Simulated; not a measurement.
# A ladder of settings on liquid ZrO2 at 3073 K (114 atoms), part 3 of 3

One fixed geometry of liquid ZrO2 at 3073 K (114 atoms) is solved on a ladder of settings. A setting counts as converged where the r.m.s. difference of forces stays under 1 % of the r.m.s. force.

Kohn-Sham DFT, PBE, PAW (set soft_2), plane waves.

The cell: 76 O and 38 Zr. The starting topology of bonds comes from the classical model. Only the Γ point is sampled in the main run, in a cell whose shortest periodic width is 12 Å.

So far. Step 8 (Dispersion D4): Forces differ from the reference by 18 meV/Å r.m.s., 1.3 % of their size; the pressure by -2.0 GPa. Step 9 (With scf.occupations.width = 0.025): Forces differ from the reference by 0 meV/Å r.m.s., 0 % of their size. The change had no effect here: energy, forces and cycles are those of the reference.

## 12. Local order

These statistics describe the geometry on which the runs were made.

Density 4.70 g/cm³, 14.51 Å³ an atom.

Pair distribution functions g(r), in bins of 0.1 Å:

```csv
r (Å),total,O-O,O-Zr,Zr-Zr
1.75,0.00,0.00,0.00,0.00
1.85,0.12,0.00,0.26,0.00
1.95,0.79,0.00,1.78,0.00
2.05,2.31,0.00,5.21,0.00
2.15,2.02,0.00,4.56,0.00
2.25,2.25,0.18,4.88,0.00
2.35,0.98,0.57,1.65,0.00
2.45,1.02,0.98,1.30,0.00
2.55,1.15,1.60,0.98,0.00
2.65,1.04,1.49,0.85,0.00
2.75,1.15,2.17,0.42,0.00
2.85,1.18,1.97,0.68,0.00
2.95,0.96,1.78,0.32,0.21
3.05,0.76,1.41,0.20,0.39
3.15,0.85,1.42,0.32,0.73
3.25,0.96,1.34,0.35,1.90
3.35,1.12,1.71,0.24,2.26
3.45,0.65,0.54,0.34,2.30
3.55,0.80,0.80,0.54,1.89
3.65,0.96,0.96,0.51,2.74
3.75,0.94,1.04,0.59,1.95
3.85,0.90,0.92,0.71,1.59
3.95,0.76,0.67,0.70,1.39
4.05,1.11,1.08,0.97,1.78
4.15,1.24,1.06,1.25,1.90
4.25,1.01,0.86,1.14,1.11
4.35,1.11,0.72,1.52,1.06
4.45,1.03,0.90,1.31,0.46
4.55,0.95,0.70,1.30,0.53
4.65,1.05,0.89,1.31,0.67
4.75,1.01,0.69,1.42,0.64
4.85,1.14,1.03,1.45,0.39
4.95,0.89,0.76,1.14,0.37
5.05,0.93,0.89,1.08,0.50
5.15,1.08,1.00,1.29,0.62
5.25,1.08,1.04,1.22,0.66
5.35,0.95,1.05,0.95,0.58
5.45,0.97,1.12,0.81,0.98
5.55,1.02,1.04,1.11,0.59
5.65,0.97,1.10,0.84,0.98
5.75,1.02,1.05,0.96,1.10
5.85,1.08,1.25,0.91,1.06
```

Bonds by pair of elements; cutoffs follow the first minimum of g(r), held within bounds set by covalent radii, and pairs that aren't listed don't count as bonded:

| pair A-B | cutoff (Å) | bonds | mean length (Å) | spread (Å) | shortest (Å) | B about A | A about B |
| --- | --- | --- | --- | --- | --- | --- | --- |
| O-Zr | 3.02 | 255 | 2.29 | 0.259 | 1.87 | 3.35 | 6.71 |

How many atoms have how many bonded neighbours:

```
element  mean  2   3   4  5   6   7  8
      O  3.35  5  41  28  2   0   0  0
     Zr  6.71  0   0   0  1  16  14  7
```

Bond angles (no mean is given where the spread exceeds 20°):

```
  angle  count  mean (°)  spread (°)
 O-Zr-O    740         -           -
Zr-O-Zr    316         -           -
```

Bond length by coordination (bonds to H left out):

```csv
element,coordination,atoms,mean bond length (Å)
O,2,5,2.06
O,3,41,2.24
O,4,28,2.35
O,5,2,2.52
Zr,5,1,2.21
Zr,6,16,2.24
Zr,7,14,2.29
Zr,8,7,2.39
```

First main peaks of g(r), for some of the pairs, lie near 2.1 Å (O-Zr). By these cutoffs 54 % of O atoms have 3 and 42 % of Zr atoms have 6 bonded neighbours. Bonds at O atoms with 2 neighbours average 2.06 Å, against 2.35 Å at those with 4.

The surroundings of Zr88, which has 8 bonded neighbours where the commonest count for Zr is 6, nearest first, numbered as they follow in the input and with coordinates relative to it.

| atom | x | y | z | distance (Å) | bonds | Löwdin charge (e) | Fx | Fy | Fz (eV/Å) |
| --- | --- | --- | --- | --- | --- | --- | --- | --- | --- |
| Zr88 | 0.00 | 0.00 | 0.00 | 0.00 | 8 | 1.43 | -1.74 | -2.09 | -3.86 |
| O55 | -1.87 | -0.33 | -0.47 | 1.96 | 2 | -0.66 | 0.02 | -1.04 | -0.79 |
| O25 | 0.88 | 0.78 | -1.71 | 2.07 | 3 | -0.66 | 0.53 | 0.39 | 1.11 |
| O67 | 1.48 | 1.01 | 1.14 | 2.12 | 4 | -0.65 | 0.41 | -1.71 | 1.67 |
| O54 | -1.33 | 1.16 | 1.48 | 2.30 | 4 | -0.69 | 1.24 | 0.96 | 0.17 |
| O14 | 0.70 | -1.68 | -1.49 | 2.35 | 3 | -0.64 | -1.25 | 1.55 | 1.59 |
| O30 | 2.35 | -1.54 | 0.78 | 2.92 | 4 | -0.66 | -0.23 | 0.93 | 2.15 |
| O68 | -0.22 | -1.56 | 2.47 | 2.93 | 4 | -0.70 | -0.31 | 0.95 | -0.08 |
| O41 | 0.74 | 2.92 | -0.06 | 3.01 | 4 | -0.72 | -0.43 | 0.75 | 0.63 |
| Zr99 | 0.26 | 2.54 | 2.08 | 3.29 | 7 | 1.36 | -1.51 | 1.35 | 0.36 |
| Zr114 | 2.73 | 1.97 | -0.20 | 3.37 | 6 | 1.54 | 1.73 | -0.43 | -2.62 |
| Zr97 | 1.77 | -0.10 | 2.99 | 3.47 | 8 | 1.41 | -2.69 | -1.39 | 1.85 |
| Zr105 | 2.18 | -2.74 | -0.83 | 3.59 | 7 | 1.38 | 1.48 | -0.31 | -2.55 |
| Zr110 | 1.46 | -0.45 | -3.36 | 3.69 | 7 | 1.46 | 3.56 | 1.19 | 2.01 |

The column of bonds counts only the pairs O-Zr within 3.02 Å; other neighbours, such as metal atoms beside each other in a compound, aren't counted, and periodic images can show an atom twice.

## 13. What came out

```json
{"free energy per atom": "-1774.1405 eV/atom", "pressure": "-9.597 GPa", "r.m.s. force component": "1.424 eV/Å", "gap (highest filled to lowest empty level)": "1.492 eV", "wall time of the 8 DFT runs": "4.1 min"}
```

What this shows: Tightening the reference moves its forces by 0.096 % with a cutoff of 600 eV and 0.61 % with the k-mesh 2×2×2, within the tolerance. Scf.occupations.width = 0.025 had no effect here: forces stay within 0.002 meV/Å and the energy within 0.002 meV/atom. Among the changes of functional, dispersion, potentials or spin set against this reference, functional LDA moves the forces most, by 154 meV/Å r.m.s. (11 %).

The highest filled and lowest empty levels differ by 1.49 eV (at Γ alone); a semilocal functional tends to put such gaps too low. In a disordered cell it changes from sample to sample and from frame to frame. Counting bonds as in the table, 54 % of O atoms have 3 and 42 % of Zr atoms have 6 bonded neighbours.

**Limits.** The force components of 1.4 eV/Å r.m.s. hold both thermal displacement and the mismatch between the potential that made the cell and DFT. The stress is far from hydrostatic: its diagonal is -11.2, -10.4, -7.2 GPa, compression counted positive. The classical run held zero pressure, yet DFT finds -9.6 GPa in this frame, which points to a density or bond lengths far off those of this functional.

Calculation beside experiment:

```
             quantity  measured  this cell  difference  method of the measurement
nearest Zr–O distance     2.1 Å     2.13 Å      +1.4 %    X-ray diffraction, T(r)
```

The cell differs from the measured distances by up to 1.4 %. Distances of this cell are positions of the first main peak of g(r), or bond means where the peak is narrow; means over all bonds within a cutoff lie farther out for broad shells. The network comes from the model that made the cell; DFT did not move the atoms, so distances and counts test that model.

Wall times in the study that this comes from, which may hold more runs than are used here (SCF and DOS, ZrO2, 114 atoms), all on 8 threads of Intel Xeon 6975P-C (Granite Rapids), shared host:

| level | k-mesh | cutoff | runs | wall time |
| --- | --- | --- | --- | --- |
| PBE | 1×1×1 | 420 eV | 2 | 11 to 12 s each |
| PBE | 1×1×1 | 930 eV | 1 | 40 s |
| PBE | 2×2×2 | 420 eV | 1 | 2.2 min |
| LDA | 1×1×1 | 420 eV | 1 | 11 s |
| PBE | 1×1×1 | 600 eV | 1 | 18 s |
| PBEsol | 1×1×1 | 420 eV | 1 | 12 s |
| PBE+D4 | 1×1×1 | 420 eV | 1 | 12 s |

[Logs are printed without paths, hosts, clocks, repeated set-up lines and the standing remarks that a program may print on its own settings, such as how far it seeks lower states.]

[Hosts, paths, dates, database ids (printed as entryN), source tags and the programs' standing remarks are cut or masked in the printed files.]
